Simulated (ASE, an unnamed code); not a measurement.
## Rock-salt NiO, an end member of the MnO–NiO series (512 atoms): cost and accuracy of settings

One fixed geometry of rock-salt NiO, an end member of the MnO–NiO series (512 atoms) is solved on a ladder of settings. A setting counts as converged where the r.m.s. difference of forces stays under 1 % of the r.m.s. force.

Main program and level: unnamed code; Kohn-Sham DFT, PBE, PAW (set soft_2), plane waves.

Most raw output is cut from this account.

## Step 1: The starting structure

The cell holds 512 atoms: 256 Ni and 256 O. Cell: a = 16.708 Å, b = 16.708 Å, c = 16.708 Å, α = 90.0°, β = 90.0°, γ = 90.0°. It derives from NiO. Rock-salt MnO, 4 x 4 x 4 conventional cells, 256 of 256 Mn sites given to Ni at random (x = 1.000), lattice by Vegard's rule (a = 4.177 Å); not relaxed, displaced by a Gaussian of 0.02 Å.

What the set-up can't give: Without a Hubbard term or exact exchange, open shells on Ni are likely too delocalised. Only the Γ point is sampled, in a cell whose shortest periodic width is 17 Å.

## Step 2: Plane-wave single point

This run is the reference for what follows, at a cutoff of 420 eV.

Contents of input.yaml:

```yaml
crystal:
  lattice:
    - [16.708, 0.0, 0.0]
    - [0.0, 16.708, 0.0]
    - [0.0, 0.0, 16.708]
  atoms:
    - { symbol: Ni, position: [0.99916, 0.9973, 0.99943], spin: -2.0 }
    - { symbol: O, position: [0.1265, 0.00051, 0.9995] }
    - { symbol: Ni, position: [0.0006, 0.12512, 0.12277], spin: 2.0 }
    - { symbol: O, position: [0.12615, 0.12597, 0.12444] }
    - { symbol: Ni, position: [0.12437, 0.99823, 0.12551], spin: -2.0 }
    - { symbol: O, position: [0.99969, 0.99903, 0.12655] }
    - { symbol: Ni, position: [0.12585, 0.12566, 0.0013], spin: 2.0 }
    - { symbol: O, position: [0.99927, 0.12549, 0.99578] }
    - { symbol: Ni, position: [0.00081, 0.99775, 0.25064], spin: 2.0 }
    - { symbol: O, position: [0.12355, 0.00198, 0.25005] }
    - { symbol: Ni, position: [0.99924, 0.12495, 0.37583], spin: 2.0 }
    - { symbol: O, position: [0.12367, 0.12368, 0.3758] }
    - { symbol: Ni, position: [0.12567, 0.00104, 0.37511], spin: 2.0 }
    - { symbol: O, position: [0.99974, 9.0e-05, 0.37648] }
    - { symbol: Ni, position: [0.1232, 0.12424, 0.25155], spin: -2.0 }
    - { symbol: O, position: [0.99927, 0.12444, 0.2506] }
    - { symbol: Ni, position: [0.00086, 0.99995, 0.49992], spin: 2.0 }
    - { symbol: O, position: [0.12562, 0.00057, 0.49998] }
    - { symbol: Ni, position: [0.99945, 0.12493, 0.6234], spin: 2.0 }
    - { symbol: O, position: [0.12458, 0.12577, 0.62557] }
    - { symbol: Ni, position: [0.12464, 0.00192, 0.62508], spin: -2.0 }
    - { symbol: O, position: [0.99987, 0.99898, 0.62768] }
    - { symbol: Ni, position: [0.12458, 0.12421, 0.49927], spin: 2.0 }
    - { symbol: O, position: [0.00026, 0.12408, 0.50154] }
    - { symbol: Ni, position: [0.99901, 0.99878, 0.75064], spin: -2.0 }
    - { symbol: O, position: [0.12507, 0.00075, 0.74953] }
    - { symbol: Ni, position: [0.00118, 0.12537, 0.87522], spin: -2.0 }
    - { symbol: O, position: [0.12485, 0.12605, 0.87216] }
    - { symbol: Ni, position: [0.12227, 0.00162, 0.87624], spin: 2.0 }
    - { symbol: O, position: [0.99844, 0.00033, 0.87361] }
    - { symbol: Ni, position: [0.12421, 0.1243, 0.75012], spin: -2.0 }
    - { symbol: O, position: [1.0e-05, 0.12506, 0.74991] }
    [... 474 atom lines left out ...]
    - { symbol: Ni, position: [0.75114, 0.87599, 0.87696], spin: 2.0 }
    - { symbol: O, position: [0.87546, 0.87527, 0.87625] }
    - { symbol: Ni, position: [0.87414, 0.75112, 0.87286], spin: -2.0 }
    - { symbol: O, position: [0.75106, 0.753, 0.87313] }
    - { symbol: Ni, position: [0.87573, 0.87556, 0.7494], spin: 2.0 }
    - { symbol: O, position: [0.74802, 0.87412, 0.74992] }
magnetization:
  spin_polarized: true
kpoints:
  mp_grid: { grid: [1, 1, 1] }
hamiltonian:
  xc: pbe
scf:
  occupations: { method: fermi_dirac, width: 0.025 }
output:
  forces: true
  stress: true
  populations: intrinsic
  dos:
    method: { smearing: { sigma: 0.1 } }
    de: 0.1
    projected: { site_lists: { Ni: [Ni], O: [O] } }
  eigenvalues: true
  write_density: true
  write_potential: true
  volumetric_format: npy
  elf: true
```

Launch:

```sh
$ dft run input.yaml --threads 32 --pin off --max-ram 143360MiB --backend cuda --events-out ev --progress --plain --runs-dir out
```

Run time: 55 s. Hardware: 1 × NVIDIA GB200 with 32 threads of Arm Neoverse V2, shared host; peak memory 5.6 GiB; 2.6 min of CPU time.

That memory is the host's; the program planned up to 64.4 GiB on the GPU. Forces of this run were stored rounded, and per-atom blocks of the log weren't kept.

The program notes that starting moments were not kept and the stability of the SCF solution was not settled.

Read from the output:

| Quantity | Value |
| --- | --- |
| free energy | -1639885.8354 eV |
| free energy per atom | -3202.9020 eV/atom |
| SCF cycles | 45 |
| pressure | 4.556 GPa |
| r.m.s. force component | 0.2031 eV/Å |
| longest force | 0.7783 eV/Å |
| Fermi energy | 14.4 eV |
| levels partly filled by over 2 per cent | 4 |
| total moment | -15.98 μB |
| absolute moment | 416.5 μB |

The r.m.s. force component of 0.20 eV/Å and the pressure of 4.6 GPa set the scale for the differences below.

## Step 3: Dispersion D3(BJ)+ATM

Semilocal functionals miss long-range dispersion, so a term for it is added. Such a term doesn't depend on the density, so the levels stay.

This step: Kohn-Sham DFT, PBE+D3(BJ) with three-body term, PAW (set soft_2), plane waves (unnamed code).

input.yaml, the sections that differ from step 2:

```yaml
hamiltonian:
  xc: pbe
  dispersion: d3bjatm
output:
  forces: true
  stress: true
  populations: true
  dos:
    method: { smearing: { sigma: 0.08 } }
    de: 0.1
    projected: { site_lists: { Ni: [Ni], O: [O] } }
  eigenvalues: true
# crystal, magnetization, kpoints, scf: as in step 2
```

Wall time 56 s (1 × NVIDIA GB200 with 32 threads); peak memory 5.6 GiB; 4 min of CPU time.

That memory is the host's; the program planned up to 64.4 GiB on the GPU.

Forces differ from the reference by 3.0 meV/Å r.m.s., 1.5 % of their size; the pressure by -2.7 GPa.

## Step 4: Functional RPBE

This functional strengthens the gradient correction of exchange, which tends to weaken binding against PBE.

This step: Kohn-Sham DFT, RPBE, PAW (set soft_2), plane waves (unnamed code).

input.yaml, as its differences from that of step 3:

```diff
@@ -12,4 +12,3 @@
 hamiltonian:
-  xc: pbe
-  dispersion: d3bjatm
+  xc: rpbe
 scf:
```

Elapsed: 57 s, on 1 × NVIDIA GB200 with 32 threads; peak memory 5.7 GiB.

That memory is the host's; the program planned up to 64.4 GiB on the GPU.

Forces differ from the reference by 15 meV/Å r.m.s., 7.2 % of their size; the pressure by +6.6 GPa. The magnetic state differs (moment -17.9 against -16.0 μB), so this needn't be the setting's effect alone.

## Step 5: Cutoff 500 eV

The basis is enlarged, to see how much basis error the reference still holds. It goes from 420 to 500 eV.

This step: Kohn-Sham DFT, PBE, PAW (set soft_2), plane waves (unnamed code).

input.yaml, as its differences from that of step 4:

```diff
@@ -12,3 +12,3 @@
 hamiltonian:
-  xc: rpbe
+  xc: pbe
 scf:
@@ -20,3 +20,3 @@
   dos:
-    method: { smearing: { sigma: 0.08 } }
+    method: { smearing: { sigma: 0.1 } }
     de: 0.1
@@ -24 +24,3 @@
   eigenvalues: true
+basis:
+  ecutwfc: "500 eV"
```

Run time: 60 s. Hardware: 1 × NVIDIA GB200 with 32 threads; peak memory 5.7 GiB; 2.6 min of CPU time.

That memory is the host's; the program planned up to 79.2 GiB on the GPU.

Forces differ from the reference by 11 meV/Å r.m.s., 5.3 % of their size; the energy by -5.4 meV/atom and the pressure by -0.050 GPa. The magnetic state differs (moment -12.0 against -16.0 μB), so this needn't be the setting's effect alone.

## Step 6: Functional LDA

LDA has no gradient correction and tends to overbind.

This step: Kohn-Sham DFT, LDA, PAW (set soft_2), plane waves (unnamed code).

input.yaml, as its differences from that of step 5:

```diff
@@ -12,3 +12,3 @@
 hamiltonian:
-  xc: pbe
+  xc: lda
 scf:
@@ -24,3 +24 @@
   eigenvalues: true
-basis:
-  ecutwfc: "500 eV"
```

Elapsed: 12 min, on 1 × NVIDIA GB200 with 32 threads; peak memory 25 GiB.

That memory is the host's; the program planned up to 64.5 GiB on the GPU.

Forces differ from the reference by 95 meV/Å r.m.s., 47 % of their size; the pressure by -21 GPa. The magnetic state differs (moment 3.7 against -16.0 μB), so this needn't be the setting's effect alone.

## Step 7: Cutoff 200 eV

The basis is cut, and this run measures the price in accuracy. It goes from 420 to 200 eV.

This step: Kohn-Sham DFT, PBE, PAW (set soft_2), plane waves (unnamed code).

input.yaml, the sections that differ from step 6:

```yaml
hamiltonian:
  xc: pbe
output:
  forces: true
  stress: true
  populations: intrinsic
  dos:
    method: { smearing: { sigma: 0.15 } }
    de: 0.1
    projected: { site_lists: { Ni: [Ni], O: [O] } }
  eigenvalues: true
basis:
  ecutwfc: "200 eV"
# crystal, magnetization, kpoints, scf: as in step 6
```

It took 8.3 min on 1 × NVIDIA GB200 with 32 threads; peak memory 28 GiB.

That memory is the host's; the program planned up to 33.6 GiB on the GPU.

The program notes that the cutoff lies under the one recommended for these potentials.

Forces differ from the reference by 309 meV/Å r.m.s., 152 % of their size; the energy by +10014 meV/atom and the pressure by -35 GPa. The magnetic state differs (moment 4.2 against -16.0 μB), so this needn't be the setting's effect alone.

## Step 8: What each setting buys

Differences are against the plane-wave reference (Kohn-Sham DFT, PBE, PAW (set soft_2), plane waves), whose r.m.s. force component is 0.203 eV/Å. Energies are set beside the reference only for runs with its functional, potentials and electron count. The program adds a Pulay correction for the finite basis to its stress, so pressure follows the cutoff otherwise than in a code without one. Times are for 1 × NVIDIA GB200 with 32 threads of Arm Neoverse V2, shared host. The reference's time includes ELF and grids, which some other runs skip.

```
                  run  Δ force, r.m.s. (meV/Å)  share of r.m.s. force (%)  Δ energy (meV/atom)  Δ pressure (GPa)  cycles     time  host memory (GiB)  planned on the GPU (GiB)  moment (μB)
            reference                        -                          -                    -                 -      45     55 s                5.6                        64        -16.0
dispersion D3(BJ)+ATM                     3.00                       1.48                    -             -2.73      45     56 s                5.6                        64        -16.0
    functional RPBE †                     14.5                       7.15                    -              6.61      45     57 s                5.7                        64        -17.9
      cutoff 500 eV †                     10.7                       5.27                -5.40           -0.0498      36     60 s                5.7                        79        -12.0
     functional LDA †                     94.7                       46.6                    -             -20.7      54   12 min                 25                        64          3.7
      cutoff 200 eV †                      309                        152                10014             -35.2      84  8.3 min                 28                        34          4.2
```

† The run ended on another magnetic state or by a fallback minimiser, so its differences needn't be the setting's alone.

## Step 9: The reference in detail

The comparisons rest on this run, so its electronic structure is set out here.

Length of the force by element:

```csv
element,coordination,atoms,mean length of the force (eV/Å),spread,least,most
Ni,all,256,0.376,0.145,0.05,0.778
O,all,256,0.267,0.119,0.0432,0.659
```

Intrinsic-atomic-orbital charges by element:

| element | coordination | atoms | mean charge (e) | spread | least | most |
| --- | --- | --- | --- | --- | --- | --- |
| Ni | all | 256 | 1.02 | 0.0149 | 0.982 | 1.06 |
| O | all | 256 | -1.02 | 0.0185 | -1.07 | -0.986 |

Magnetic moments by element:

```
element  coordination  atoms  mean moment (μB)  spread   least   most
     Ni           all    256           -0.0492    1.42   -1.53   1.50
      O           all    256           -0.0107   0.119  -0.299  0.283
```

States in the cell by windows of 1 eV, zero at the Fermi level; some projections on atomic orbitals stand beside the total:

```
from (eV)  to (eV)  total up  total down   Ni d    O p
      -14       -9       0.0         0.0    0.0    0.0
       -9       -8       3.6         3.7    1.1    4.6
       -8       -7      90.7        95.0   29.2  124.3
       -7       -6     151.2       149.1   47.1  218.1
       -6       -5     272.7       281.2  192.3  345.4
       -5       -4     210.2       202.1  119.7  283.6
       -4       -3      45.1        42.8   35.0   51.6
       -3       -2     210.3       224.7  388.1   39.0
       -2       -1     472.7       479.3  819.0  114.5
       -1        0     327.5       322.4  519.2  119.1
        0        1     109.8       104.4  170.1   33.9
        1        2     148.5       140.6  202.7   74.6
        2        3       6.7         4.2    6.7    3.6
        3        4      15.6        16.1    0.7    6.6
        4        5      10.1         9.5    0.1    4.0
```

Between -26 and -14 eV lie 512 more states.

The stored curve holds about 4096 of the 6144 electrons; the rest, give or take the few that broadening carries across the Fermi level, lie in deeper levels below its range.

Not all projections were asked for or kept, so they needn't add up to the total.

The levels nearest the highest filled one (over half full), pooled over k-points and spins:

```
level less the highest filled one (eV)  occupation
                                -0.114           1
                               -0.0924       0.999
                               -0.0595       0.996
                               -0.0534       0.995
                               -0.0047       0.964
                                     0       0.957
                                 0.148       0.056
                                 0.172       0.022
                                 0.210       0.005
                                 0.238       0.002
                                 0.246       0.001
                                 0.250       0.001
```

Mean intrinsic-atomic-orbital charges: Ni +1.02, O -1.02 e. The cell holds a total moment of -16.0 μB, from site moments of up to 1.5 μB that point both ways; no search proves this magnetic order the lowest. Within 0.4 eV of the Fermi level the largest share is Ni d (69 % of the projected weight).

## Step 10: Distances and neighbours

Bonds and neighbours are counted at the geometry of the runs.

Density 6.81 g/cm³, 9.110 Å³ an atom.

Pair distribution functions g(r), in bins of 0.1 Å:

```
r (Å)  total  Ni-Ni   Ni-O    O-O
 1.95   0.00   0.00   0.00   0.00
 2.05   6.62   0.00  13.20   0.00
 2.15   3.36   0.00   6.71   0.00
 2.25   0.00   0.00   0.00   0.00
 2.35   0.00   0.00   0.00   0.00
 2.45   0.00   0.00   0.00   0.00
 2.55   0.00   0.00   0.00   0.00
 2.65   0.00   0.00   0.00   0.00
 2.75   0.00   0.00   0.00   0.00
 2.85   0.25   0.45   0.00   0.53
 2.95   9.32  18.60   0.00  18.60
 3.05   0.41   0.87   0.00   0.77
 3.15   0.00   0.00   0.00   0.00
 3.25   0.00   0.00   0.00   0.00
 3.35   0.00   0.00   0.00   0.00
 3.45   0.00   0.00   0.00   0.00
 3.55   1.15   0.00   2.30   0.00
 3.65   3.27   0.00   6.55   0.00
 3.75   0.01   0.00   0.01   0.00
 3.85   0.00   0.00   0.00   0.00
 3.95   0.00   0.00   0.00   0.00
 4.05   0.01   0.01   0.00   0.03
 4.15   1.98   4.00   0.00   3.94
 4.25   0.50   0.98   0.00   1.02
 4.35   0.00   0.00   0.00   0.00
 4.45   0.00   0.00   0.00   0.00
 4.55   0.05   0.00   0.09   0.00
 4.65   6.84   0.00  13.70   0.00
 4.75   1.09   0.00   2.18   0.00
 4.85   0.00   0.00   0.00   0.00
 4.95   0.00   0.00   0.00   0.00
 5.05   1.91   3.78   0.00   3.85
 5.15   4.74   9.51   0.00   9.43
 5.25   0.00   0.00   0.00   0.01
 5.35   0.00   0.00   0.00   0.00
 5.45   0.00   0.00   0.00   0.00
 5.55   0.00   0.00   0.00   0.00
 5.65   0.00   0.00   0.00   0.00
 5.75   0.00   0.00   0.00   0.00
 5.85   1.01   2.04   0.00   2.00
 5.95   1.48   2.94   0.00   2.98
 6.05   0.00   0.00   0.00   0.00
 6.15   0.05   0.00   0.11   0.00
 6.25   4.94   0.00   9.87   0.00
```

Bonds by pair of elements; cutoffs follow the first minimum of g(r), held within bounds set by covalent radii, and pairs that aren't listed don't count as bonded:

```
pair A-B  cutoff (Å)  bonds  mean length (Å)  spread (Å)  shortest (Å)  B about A  A about B
    Ni-O        2.52   1536             2.09       0.027          2.00          6          6
```

How many atoms have how many bonded neighbours:

```csv
element,mean,6
Ni,6,256
O,6,256
```

Bond angles (no mean is given where the spread exceeds 20°):

```
  angle  count  mean (°)  spread (°)
 O-Ni-O   3840         -           -
Ni-O-Ni   3840         -           -
```

For some of the pairs, g(r) has its first main peak near 2.95 Å (Ni-Ni), 2.09 Å (Ni-O) and 2.95 Å (O-O). With the cutoffs above, all Ni atoms have 6 and all O atoms have 6 bonded neighbours.

A closer look about O108, whose charge lies farthest from its element's mean: 13 atoms, nearest first, numbered in the order of the input, with positions taken from that point.

| atom | x | y | z | distance (Å) | bonds | intrinsic-atomic-orbital charge (e) | moment (μB) | Fx | Fy | Fz (eV/Å) |
| --- | --- | --- | --- | --- | --- | --- | --- | --- | --- | --- |
| O108 | 0.00 | 0.00 | 0.00 | 0.00 | 6 | -1.07 | 0.08 | -0.03 | -0.01 | 0.13 |
| Ni111 | 0.05 | 0.00 | -2.07 | 2.07 | 6 | 1.05 | -1.51 | -0.35 | -0.03 | -0.20 |
| Ni119 | 0.01 | -0.03 | 2.08 | 2.08 | 6 | 1.04 | -1.47 | 0.02 | 0.34 | -0.08 |
| Ni13 | 0.02 | 2.09 | 0.00 | 2.09 | 6 | 1.01 | 1.39 | -0.19 | -0.04 | -0.02 |
| Ni109 | 0.01 | -2.09 | -0.01 | 2.09 | 6 | 1.01 | 1.43 | -0.14 | -0.30 | -0.23 |
| Ni107 | -2.09 | -0.01 | -0.01 | 2.09 | 6 | 1.04 | 1.48 | -0.05 | -0.02 | -0.07 |
| Ni235 | 2.09 | -0.02 | -0.01 | 2.09 | 6 | 1.01 | 1.38 | 0.32 | -0.01 | 0.21 |
| O14 | -2.08 | 2.07 | 0.02 | 2.94 | 6 | -1.03 | 0.20 | 0.10 | -0.06 | -0.09 |
| O18 | 0.02 | 2.08 | 2.09 | 2.95 | 6 | -0.99 | -0.01 | -0.02 | -0.13 | 0.02 |
| O238 | 2.11 | -2.07 | 0.00 | 2.95 | 6 | -1.03 | 0.19 | -0.06 | -0.09 | 0.08 |
| O112 | -2.09 | -0.05 | -2.09 | 2.96 | 6 | -1.01 | 0.11 | -0.03 | 0.26 | -0.07 |
| O106 | 0.00 | -2.09 | -2.09 | 2.96 | 6 | -1.04 | 0.01 | 0.20 | 0.11 | 0.16 |
| O240 | 2.11 | 0.00 | -2.08 | 2.96 | 6 | -1.05 | 0.00 | -0.04 | 0.04 | -0.04 |

The column of bonds counts only the pairs Ni-O within 2.52 Å; other neighbours, such as metal atoms beside each other in a compound, aren't counted, and periodic images can show an atom twice.

## Step 11: What came out

```json
{
 "free energy per atom": "-3202.9020 eV/atom",
 "density": "6.808 g/cm³",
 "pressure": "4.556 GPa",
 "r.m.s. force component": "0.2031 eV/Å",
 "wall time of the 6 DFT runs": "24 min"
}
```

**Reading.** Changes of model move the forces as follows: dispersion D3(BJ)+ATM (1.5 %). No finished run tests a higher cutoff or a denser k-mesh on its own, so convergence there is open, and in a cell without a clear gap sampling can be the largest error. Cutoff 200 eV (152 %) changed the magnetic state too, but an energy error of 10014 meV/atom shows a basis that is too small in any case. Cutoff 500 eV (5.3 %), functional RPBE (7.2 %) and functional LDA (47 %) can't be judged, since the magnetic state or the way of reaching it differed too.

4 levels are partly filled, by over 2 % (at Γ alone): no clear gap opens at this level. The cell holds a total moment of -16.0 μB, from site moments of up to 1.5 μB that point both ways; no search proves this magnetic order the lowest. With the cutoffs above, all Ni atoms have 6 and all O atoms have 6 bonded neighbours.

Caveats: The geometry was built by rule, was displaced at random and isn't relaxed at this level: its force components are 0.20 eV/Å r.m.s. The run was spin polarised, started with 122 moments up and 134 down in a pattern of our own, ending at -16.0 μB in the cell; that starting order needn't be the real material's, and it bears on forces, charges and levels. The pressure of 4.6 GPa shows the cell to be compressed for this functional.

[Logs are printed without paths, hosts, clocks, repeated set-up lines and the standing remarks that a program may print on its own settings, such as how far it seeks lower states.]

[Hosts, paths, dates, database ids (printed as entryN), source tags and the programs' standing remarks are cut or masked in the printed files.]
